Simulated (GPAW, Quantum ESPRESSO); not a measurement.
# Core-hole calculation of the Ni K edge in Ni (Nickel, Fm-3m), part 2 of 4

Aim: the Ni K edge of Ni (Nickel, Fm-3m) by two routes, a Lanczos recursion (XSpectra) and a sum over empty bands (GPAW), to see which features are robust.

Quantum ESPRESSO 7.5 and GPAW 26.7.0; core-hole supercells, plane-wave PAW PBE.

So far. Step 2 (The field without a hole (Quantum ESPRESSO)): The mesh shows no gap, so the system is treated as a metal and the core electron is put at the Fermi level (neutral cell). Step 3 (Spectrum without a core hole, Ni atom 1 (Quantum …): Main maxima below 30 eV (height): 3.7 eV (0.62), 7.3 eV (0.76), 15.5 eV (1.72), 17.4 eV (1.70), 19.5 eV (1.51), 24.8 eV (2.20) and 29.4 eV (1.94). A K edge sees empty p states, which here mix into the lowest empty bands, so that weight starts at the zero.

## (6) Supercell with XCH, Ni atom 1 (Quantum ESPRESSO)

Level of this step: plane-wave PAW DFT, PBE, scalar-relativistic, self-consistent field (Quantum ESPRESSO).

The holes are 5.6 Å apart. The excited electron is kept in the cell, where it fills the lowest empty states and screens the hole.

scf.in

```
&control
   calculation='scf', prefix='x', pseudo_dir='../pp', outdir='tmp', tprnfor=.true.
/
&system
   ibrav=0, nat=13, ntyp=2, nbnd=94
   ecutwfc=46, ecutrho=270
   occupations='smearing', smearing='mv', degauss=0.015
   nspin=2
   starting_magnetization(1)=0.20
   starting_magnetization(2)=0.20
/
&electrons
   conv_thr=1.3e-07, electron_maxstep=120
   mixing_beta=0.3, mixing_mode='local-TF'
/
ATOMIC_SPECIES
Ni0 1.0 Ni.pbe-n-kjpaw-1sch.UPF
Ni 1.0 Ni.pbe-n-kjpaw.UPF
CELL_PARAMETERS angstrom
  -1.76193500 5.28580500 0.00000000
  0.00000000 -1.76193500 5.28580500
  5.28580500 0.00000000 -1.76193500
ATOMIC_POSITIONS crystal
Ni0  0.00000000 0.00000000 0.00000000
Ni   0.38461538 0.15384615 0.46153846
Ni   0.15384615 0.46153846 0.38461538
Ni   0.46153846 0.38461538 0.15384615
Ni   0.76923077 0.30769231 0.92307692
Ni   0.53846154 0.61538462 0.84615385
Ni   0.30769231 0.92307692 0.76923077
Ni   0.84615385 0.53846154 0.61538462
Ni   0.61538462 0.84615385 0.53846154
Ni   0.92307692 0.76923077 0.30769231
Ni   0.07692308 0.23076923 0.69230769
Ni   0.69230769 0.07692308 0.23076923
Ni   0.23076923 0.69230769 0.07692308
K_POINTS automatic
5 5 5 0 0 0
```

On the command line:

```bash
$ OMP_NUM_THREADS=1 mpirun --oversubscribe --bind-to none -np 4 pw.x -nk 4 -in scf.in > scf.out
```

Numbers of over 12 decimals in the logs are rounded to 6 here.

Output:

```text
     [... banner and references ...]
[banner, memory and clock lines left out]
NOTICE: Bravais lattice has wrong number ( 3) of symmetries - symmetries are disabled
     using ibrav=0 with symmetry is DISCOURAGED, use correct ibrav instead

     G-vector sticks info

     bravais-lattice index     =            0
     lattice parameter (alat)  =      10.5290  a.u.
     unit-cell volume          =     959.7091 (a.u.)^3
     number of atoms/cell      =           13
     number of atomic types    =            2
     number of electrons       =       131.00
     number of Kohn-Sham states=           94
     kinetic-energy cutoff     =      46.0000  Ry
     charge density cutoff     =     270.0000  Ry
     scf convergence threshold =      1.3E-07
     mixing beta               =       0.3000
     number of iterations used =            8  local-TF  mixing
     Exchange-correlation= SLA  PW   PBX  PBC
                           (   1   4   3   4   0   0   0)

     celldm(1)=  10.529039  celldm(2)=   0.000000  celldm(3)=   0.000000
     celldm(4)=   0.000000  celldm(5)=   0.000000  celldm(6)=   0.000000

     crystal axes: (cart. coord. in units of alat)
               a(1) = (  -0.316228   0.948683   0.000000 )
               a(2) = (   0.000000  -0.316228   0.948683 )
               a(3) = (   0.948683   0.000000  -0.316228 )

     reciprocal axes: (cart. coord. in units 2 pi/alat)
               b(1) = (  0.121626  1.094635  0.364878 )
               b(2) = (  0.364878  0.121626  1.094635 )
               b(3) = (  1.094635  0.364878  0.121626 )

[...]
ethr =  4.28E-10,  avg # of iterations =  3.6

     Magnetic moment per site  (integrated on atomic sphere of radius R)
     atom   1 (R=0.184)  charge=  9.7602  magn=  0.0218
     atom   2 (R=0.184)  charge=  8.7125  magn=  0.6358
     atom   3 (R=0.184)  charge=  8.7124  magn=  0.6359
[...]
atom  12 (R=0.184)  charge=  8.7123  magn=  0.6414
     atom  13 (R=0.184)  charge=  8.7124  magn=  0.6414

     End of self-consistent calculation

     Number of k-points >= 100: set verbosity='high' to print the bands.

     the Fermi energy is    13.5949 ev

!    total energy              =   -2418.12161164 Ry
     total all-electron energy =    -38926.173488 Ry
     estimated scf accuracy    <       0.00000007 Ry
     smearing contrib. (-TS)   =      -0.00244717 Ry
     internal energy E=F+TS    =   -2418.11916447 Ry

     The total energy is F=E-TS. E is the sum of the following terms:
     one-electron contribution =    -150.39680196 Ry
     hartree contribution      =     274.06651956 Ry
     xc contribution           =    -545.94927118 Ry
     ewald contribution        =    -909.11995979 Ry
     one-center paw contrib.   =   -1086.71965110 Ry

     total magnetization       =     7.22 Bohr mag/cell
     absolute magnetization    =     8.35 Bohr mag/cell

     convergence has been achieved in  14 iterations

     Forces acting on atoms (cartesian axes, Ry/au):

     atom    1 type  1   force =     0.00000000    0.00000000    0.00000000
     atom    2 type  2   force =     0.00581969    0.00452300   -0.00022956
     atom    3 type  2   force =     0.00455205   -0.00024395    0.00579445
[...]
atom   12 type  2   force =     0.00528028   -0.00711002    0.00076024
     atom   13 type  2   force =     0.00074014    0.00528770   -0.00712987

     Total force =     0.028317     Total SCF correction =     0.000217

     XML data file, charge density, pseudopotentials, collected wavefunctions
```

The job ended after 9 min (4 MPI ranks of Arm Neoverse V2, shared host; peak memory 0.46 GiB; 36 min of CPU time).

Energy with the hole: -529617.571 eV, cores included.

## (7) Spectrum with XCH, Ni atom 1 (Quantum ESPRESSO)

The Lanczos recursion gives the spectrum without computing empty bands; each polarisation needs a run of its own on the full k mesh. xe0 is set between filled and empty states, and states below it are cut, here at the Fermi level, which holds the excited electron. The file of filecore holds the core orbital, taken from the hole-free data set.

xspectra.in

```
&input_xspectra
   calculation='xanes_dipole', edge='K'
   prefix='x', outdir='tmp', xiabs=1, xe0=13.5949
   xonly_plot=.false., x_save_file='xanes.sav'
   xniter=3000, xcheck_conv=20, xerror=0.005
   xcoordcrys=.false., xepsilon(1)=1, xepsilon(2)=0, xepsilon(3)=0
/
&plot
   xnepoint=230, xemin=-10, xemax=45, terminator=.true., cut_occ_states=.true.
   xgamma=0.72
/
&pseudos
   filecore='../Ni.wfc'
/
&cut_occ
   cut_desmooth=0.1, cut_stepl=0.05, cut_stepu=0.05, cut_ierror=1e-5
/
5 5 5 0 0 0
```

On the command line:

```bash
$ OMP_NUM_THREADS=1 mpirun --oversubscribe --bind-to none -np 4 xspectra.x -nk 4 -in xspectra.in > xspectra.out
```

Output:

```text
     [... banner and references ...]
Reading input_file

     calculation: xanes_dipole

     xepsilon  [cartesian coordinates]:   1.000000   0.000000   0.000000

     xonly_plot: FALSE
        => complete calculation: Lanczos + spectrum plot

     filecore (core-wavefunction file): ../Ni.wfc

     main plot parameters:
        cut_occ_states: TRUE
        gamma_mode:  constant
        -> using xgamma [eV]:  0.72
        xemin [eV]: -10.00
        xemax [eV]:  45.00
        xnepoint:  230
        xe0 [eV]:  13.594900 (energy zero read in input file)

     WARNING: variable ef_r is obsolete

                      Reading SCF save directory: x.save

     tmp/x.save/

     Exchange-correlation= PBE
                           (   1   4   3   4   0   0   0)

     G-vector sticks info

                           Getting the Fermi energy

     From SCF save directory (spin polarized work):
        ehomo [eV]:   13.9541 (highest occupied level:max of up and down)
        elumo [eV]:   13.9672 (lowest occupied level:min of up and down)
        ef    [eV]:   13.9541

     -> ef (in eV) will be written in x_save_file

                           Energy zero of the spectrum

     -> ef will NOT be used as energy zero of the spectrum
       (because xe0 read in input file)

     G-vector sticks info

     bravais-lattice index     =            0
     lattice parameter (alat)  =      10.5290  a.u.
     unit-cell volume          =     959.7091 (a.u.)^3
     number of atoms/cell      =           13
     number of atomic types    =            2
     number of electrons       =       131.00
     number of Kohn-Sham states=           94
     kinetic-energy cutoff     =      46.0000  Ry
     charge density cutoff     =     270.0000  Ry
     Exchange-correlation= PBE
                           (   1   4   3   4   0   0   0)

     celldm(1)=  10.529039  celldm(2)=   0.000000  celldm(3)=   0.000000
     celldm(4)=   0.000000  celldm(5)=   0.000000  celldm(6)=   0.000000

     crystal axes: (cart. coord. in units of alat)
               a(1) = (  -0.316228   0.948683   0.000000 )
               a(2) = (   0.000000  -0.316228   0.948683 )
               a(3) = (   0.948683   0.000000  -0.316228 )

     reciprocal axes: (cart. coord. in units 2 pi/alat)
               b(1) = (  0.121626  1.094635  0.364878 )
               b(2) = (  0.364878  0.121626  1.094635 )
               b(3) = (  1.094635  0.364878  0.121626 )

     PseudoPot. #1 for Ni:     Pseudo is Projector augmented-wave + core cor, Zval = 11.0

     PseudoPot. #2 for Ni:     Pseudo is Projector augmented-wave + core cor, Zval = 10.0

     atomic species   valence    mass     pseudopotential
     Ni0              11.00     1.00000     Ni( 1.00)
     Ni               10.00     1.00000     Ni( 1.00)

     Starting magnetic structure
     atomic species   magnetization
     Ni0             0.200
     Ni              0.200

      2 Sym. Ops., with inversion, found

   Cartesian axes

     site n.     atom                  positions (alat units)
         1        Ni0    tau(   1) = (   0.0000000   0.0000000   0.0000000  )
         2        Ni     tau(   2) = (   0.3162278   0.3162278  -0.0000000  )
         3        Ni     tau(   3) = (   0.3162278  -0.0000000   0.3162278  )
         4        Ni     tau(   4) = (  -0.0000000   0.3162278   0.3162278  )
         5        Ni     tau(   5) = (   0.6324555   0.6324555   0.0000000  )
         6        Ni     tau(   6) = (   0.6324555   0.3162278   0.3162278  )
[...]
11        Ni     tau(  11) = (   0.6324555   0.0000000  -0.0000000  )
        12        Ni     tau(  12) = (  -0.0000000   0.6324555   0.0000000  )
        13        Ni     tau(  13) = (   0.0000000  -0.0000000   0.6324555  )

     number of k points=   125  Marzari-Vanderbilt smearing, width (Ry)=  0.0150

     Number of k-points >= 100: set verbosity='high' to print them.

     Dense  grid:    71955 G-vectors     FFT dimensions: (  60,  60,  60)

     Smooth grid:    40355 G-vectors     FFT dimensions: (  45,  45,  45)

     The potential is recalculated from file :
     tmp/x.save/charge-density

     Starting wfcs are  117 atomic wfcs
     Checking if some PAW data can be deallocated...

               Reading core wavefunction file for the absorbing atom

     ../Ni.wfc successfully read

                              Attributing the PAW radii
                     for the absorbing atom [units: Bohr radius]

        PAW proj 1: r_paw(l= 0)= 3.30  (1.5*r_cut)
        PAW proj 2: r_paw(l= 0)= 3.30  (1.5*r_cut)
        PAW proj 3: r_paw(l= 1)= 3.30  (1.5*r_cut)
        PAW proj 4: r_paw(l= 1)= 3.30  (1.5*r_cut)
        PAW proj 5: r_paw(l= 2)= 2.70  (1.5*r_cut)
        PAW proj 6: r_paw(l= 2)= 2.70  (1.5*r_cut)

        NB: The calculation will not necessary use all these r_paw values.
            - For a edge in the electric-dipole approximation,
              only the r_paw(l=1) values are used.
            - For a K edge in the electric-quadrupole approximation,
              only the r_paw(l=2) values are used.

            - For a L2 or L3 edge in the electric-quadrupole approximation,

              all projectors (s, p and d) are used.

                          Starting XANES calculation
                     in the electric dipole approximation

     Method of calculation based on the Lanczos recursion algorithm
        - STEP 1: Construction of a kpoint-dependent Lanczos basis,
          in which the Hamiltonian is tridiagonal (each 'iter'
          corresponds to the calculation of one more Lanczos vector)
        - STEP 2: Calculation of the cross-section as a continued fraction
          averaged over the k-points.

     ... Begin STEP 1 ...

        Radial transition matrix element(s) used in the calculation of the
        initial vector of the Lanczos basis (|tilde{phi}_abs> normalized)
        | For PAW proj. (l=1) #1: radial matrix element =   0.003787449
        | For PAW proj. (l=1) #2: radial matrix element =   0.007676417

NB: the    63 k-point are not all listed below because npool=  4
        |-------------------------------------------------------------
        ! k-point #     1:  ( 0.0000,  0.0000,  0.0000),  0.0080,   1
        |-------------------------------------------------------------
 okvan= T
        |   Norm of the initial Lanczos vector: 0.55746967E-02
        |   Estimated error at iter     20:   1.02690795
        |   Estimated error at iter     40:   0.32106650
        |   Estimated error at iter     60:   0.16698551
        |   Estimated error at iter     80:   0.20659350
        |   Estimated error at iter    100:   0.10288549
[...]
!   => CONVERGED at iter    180 with error=  0.00141042
        |-------------------------------------------------------------
        ! k-point #     2:  ( 0.2189,  0.0730,  0.0243),  0.0080,   1
        |-------------------------------------------------------------
 okvan= T
        |   Norm of the initial Lanczos vector: 0.55747010E-02
[...]
!   => CONVERGED at iter    320 with error=  0.00281538
        |-------------------------------------------------------------
     [... 60 further k-points ...]
        ! k-point #    63:  ( 0.6325,  0.6325,  0.6325),  0.0080,   1
        |-------------------------------------------------------------
 okvan= T
        |   Norm of the initial Lanczos vector: 0.55745635E-02
[...]
|   Estimated error at iter    180:   0.01387667
        |   Estimated error at iter    200:   0.02326249
        |   Estimated error at iter    220:   0.01177181
        !   => CONVERGED at iter    240 with error=  0.00489492

     Results of STEP 1 successfully written in x_save_file
     x_save_file name:
     ->  xanes.sav
     x_save_file version:  2

     ... End STEP 1 ...

     ... Begin STEP 2 ...

     The spectrum is calculated using the following parameters:
        xe0 [eV]:   13.5949
        the occupied states are elimintate from the spectrum
        xemin [eV]: -10.00
        xemax [eV]:  45.00
        xnepoint:  230
        constant broadening parameter [eV]:    0.720
        Core level energy [eV]:  -8333.
         (from electron binding energy of neutral atoms in X-ray data booklet)

     Cross-section successfully written in xanes.dat

     ... End STEP 2 ...

                                END JOB XSpectra
```

The job ended after 2.2 min (4 MPI ranks; peak memory 0.13 GiB; 8.7 min of CPU time).

The Ni K spectrum, Ni atom 1, excited-electron core hole (neutral cell) (energy from the energy zero of the input (xe0, at the border of filled and empty states); intensity scaled to a mean of 1 over the first 20 eV; the points at xe0, where the cut of filled states can leave a spike, are interpolated):

```tsv
E (eV)	intensity
-2.0	0.07
-1.5	0.09
-1.0	0.11
-0.5	0.16
0.0	0.24
0.5	0.32
1.0	0.40
1.5	0.48
2.0	0.54
2.5	0.57
3.0	0.61
3.5	0.62
4.0	0.60
4.5	0.58
5.0	0.56
5.5	0.55
6.0	0.58
6.5	0.63
7.0	0.67
7.5	0.72
8.0	0.75
8.5	0.79
9.0	0.79
9.5	0.81
10.0	0.88
10.5	0.95
11.0	1.05
11.5	1.13
12.0	1.14
12.5	1.17
13.0	1.29
13.5	1.46
14.0	1.60
14.5	1.68
15.0	1.69
15.5	1.63
16.0	1.59
16.5	1.62
17.0	1.65
17.5	1.63
18.0	1.57
18.5	1.45
19.0	1.33
19.5	1.25
20.0	1.27
20.5	1.34
21.0	1.36
21.5	1.34
22.0	1.37
22.5	1.43
23.0	1.54
23.5	1.73
24.0	1.92
24.5	1.96
25.0	1.91
25.5	1.81
26.0	1.68
26.5	1.59
27.0	1.57
27.5	1.55
28.0	1.50
28.5	1.51
29.0	1.58
29.5	1.64
30.0	1.64
30.5	1.57
31.0	1.47
31.5	1.37
32.0	1.31
```

Main maxima below 30 eV (height): 3.4 eV (0.62), 14.7 eV (1.69), 16.9 eV (1.65), 24.3 eV (1.96) and 29.9 eV (1.65). 

The total-energy difference is 8361.59 eV. One term is added: -28.90 eV, since the hole is spin-paired here and a spin-polarised one costs that much less in the free atom (computed apart). The photon energy is then 8332.69 eV. The tabulated edge of the element is 8333 eV. The functional leaves an error of a few eV in such absolute values.

## (8) Quadrupole spectrum with XCH, Ni atom 1 (Quantum ESPRESSO)

Pre-edge features of transition metals can come from s→d transitions, which the dipole operator misses, so the quadrupole term is computed on the same field.

Changed against the first core-hole run: operator from dipole to quadrupole.

xspectra.in

```
&input_xspectra
   calculation='xanes_quadrupole', edge='K'
   prefix='x', outdir='tmp', xiabs=1, xe0=13.5949
   xonly_plot=.false., x_save_file='xanes.sav'
   xniter=3000, xcheck_conv=20, xerror=0.005
   xcoordcrys=.false., xepsilon(1)=1, xepsilon(2)=0, xepsilon(3)=0
   xkvec(1)=0, xkvec(2)=1, xkvec(3)=0
/
&plot
   xnepoint=126, xemin=-8, xemax=22, terminator=.true., cut_occ_states=.true.
   xgamma=0.72
/
&pseudos
   filecore='../Ni.wfc'
/
&cut_occ
   cut_desmooth=0.1, cut_stepl=0.05, cut_stepu=0.05, cut_ierror=1e-5
/
5 5 5 0 0 0
```

Output:

```text
     [... banner and references ...]
Reading input_file

     calculation: xanes_qyadrupole

     xepsilon  [cartesian coordinates]:   1.000000   0.000000   0.000000

     xonly_plot: FALSE
        => complete calculation: Lanczos + spectrum plot

     filecore (core-wavefunction file): ../Ni.wfc

     main plot parameters:
        cut_occ_states: TRUE
        gamma_mode:  constant
        -> using xgamma [eV]:  0.72
        xemin [eV]:  -8.00
        xemax [eV]:  22.00
        xnepoint:  126
        xe0 [eV]:  13.594900 (energy zero read in input file)

[...]
Results of STEP 1 successfully written in x_save_file
     x_save_file name:
     ->  xanes.sav
     x_save_file version:  2

     ... End STEP 1 ...

     ... Begin STEP 2 ...

     The spectrum is calculated using the following parameters:
        xe0 [eV]:   13.5949
        the occupied states are elimintate from the spectrum
        xemin [eV]:  -8.00
        xemax [eV]:  22.00
        xnepoint:  126
        constant broadening parameter [eV]:    0.720
        Core level energy [eV]:  -8333.
         (from electron binding energy of neutral atoms in X-ray data booklet)

     Cross-section successfully written in xanes.dat

     ... End STEP 2 ...

                                END JOB XSpectra
```

Elapsed: 2.6 min, on 4 MPI ranks; peak memory 0.13 GiB.

Dipole and quadrupole parts on one scale (eps x, k y):

```tsv
E (eV)	dipole	quadrupole × 20
-3.0	0.05	0.01
-2.0	0.07	0.01
-1.0	0.11	0.02
0.0	0.24	0.06
1.0	0.40	0.07
2.0	0.54	0.06
3.0	0.61	0.06
4.0	0.60	0.05
5.0	0.56	0.05
6.0	0.58	0.07
7.0	0.67	0.07
8.0	0.75	0.06
9.0	0.79	0.05
10.0	0.88	0.04
11.0	1.05	0.04
12.0	1.14	0.04
13.0	1.29	0.03
14.0	1.60	0.04
15.0	1.69	0.03
16.0	1.59	0.03
17.0	1.65	0.03
18.0	1.57	0.02
19.0	1.33	0.02
20.0	1.27	0.03
21.0	1.36	0.03
22.0	1.37	0.03
```

## (9) The field without a hole (GPAW)

The second program starts from its own ground state, on the same cell and functional.

scf.py

```python
import numpy as np
from ase import Atoms
from ase.parallel import parprint, paropen
from gpaw import GPAW, PW, FermiDirac, Mixer, MixerDif, setup_paths
from gpaw.test import gen
setup_paths.insert(0, '.')
gen('Ni', name='nch1s', xcname='PBE', corehole=(1, 0, 0), write_xml=True)
from gpaw.mpi import world
world.barrier()

atoms = Atoms('Ni',
    cell=[[0, 1.761935, 1.761935],
     [1.761935, 0, 1.761935],
     [1.761935, 1.761935, 0]],
    scaled_positions=[[0, 0, 0]],
    magmoms=[2.0],
    pbc=True)
atoms.calc = calc = GPAW(legacy_gpaw=True, mode=PW(500), xc='PBE', setups={0: 'nch1s'},
    kpts={'size': (12, 12, 12), 'gamma': True}, occupations=FermiDirac(0.05),
    charge=0, mixer=MixerDif(0.05, 8, 50), maxiter=150,
    convergence={'density': 0.0001}, txt='scf.txt')
energy = atoms.get_potential_energy() + calc.get_reference_energy()
ef = calc.get_fermi_level()
out = dict(energy=energy, fermi=ef, forces=atoms.get_forces().tolist(), magmoms=atoms.get_magnetic_moments().tolist())
parprint(f'all-electron energy {energy:.4f} eV, Fermi level {ef:.4f} eV')
ev = np.array([[calc.get_eigenvalues(k, s) for k in range(len(calc.get_ibz_k_points()))] for s in range(calc.get_number_of_spins())])
out['homo'], out['lumo'], out['counts'] = ev[ev < ef].max(), ev[ev > ef].min(), sorted(set((ev < ef).sum((0, 2)).tolist()))
out['filled'] = (ev[:, 0] < ef).sum(1).tolist()
import json
with paropen('out.json', 'w') as f:
    json.dump(out, f)
```

On the command line:

```bash
$ OMP_NUM_THREADS=1 mpirun -n 4 gpaw python scf.py
```

Output:

```text
Input parameters:
  convergence: {density: 0.0001}
  kpts: {gamma: True,
         size: (12, 12, 12)}
  maxiter: 150
  mixer: {backend: pulay,
          beta: 0.05,
          method: difference,
          nmaxold: 8,
          weight: 50}
  mode: {ecut: 500.0,
         name: pw}
  occupations: {fixmagmom: False,
                name: fermi-dirac,
                width: 0.05}
  setups: {0: nch1s}
  xc: PBE

[...]
*s    :     0.792676
3p(6) :    -2.623679     0.051383
4p(0) :    -0.045048     1.003472
3d(8) :    -0.326137     0.224367
*d    :     0.673863
--------------------------------

Diagonalizing with gridspacing h=0.050

state   all-electron     PAW
-------------------------------
4s:      -0.207324    -0.207563
3p:      -2.623679    -2.624413
3d:      -0.326137    -0.326889
*f:                    0.070702
-------------------------------
all-electron energy -41375.2820 eV, Fermi level 8.5062 eV
[key lines of the parts left out:]
Converged after 12 iterations.
Dipole moment: (-0.000000, -0.000000, 0.000000) |e|*Ang
Free energy:     -7.289356
Fermi level: 8.50618
```

The mesh shows no gap, so the system is treated as a metal and the core electron is put at the Fermi level (neutral cell).

Site moments (μB): 0.73.

(Part 2 of 4 ends here.)

[Banner, clock and machine lines of the logs are left out without a mark of their own.]

[Logs are printed without paths, hosts, clocks, repeated set-up lines and the standing remarks that a program may print on its own settings, such as how far it seeks lower states.]

[Hosts, paths, dates, database ids (printed as entryN), source tags and the programs' standing remarks are cut or masked in the printed files.]

[Lists of maxima count a maximum above −3 eV only where it reaches 4 % of the highest in the window and stands out from its surroundings by 2 % of it (1.5 % where it reaches 55 %); shoulders and weaker maxima are passed over, and of the rest the first, up to two pre-edge ones and the few strongest are named.]
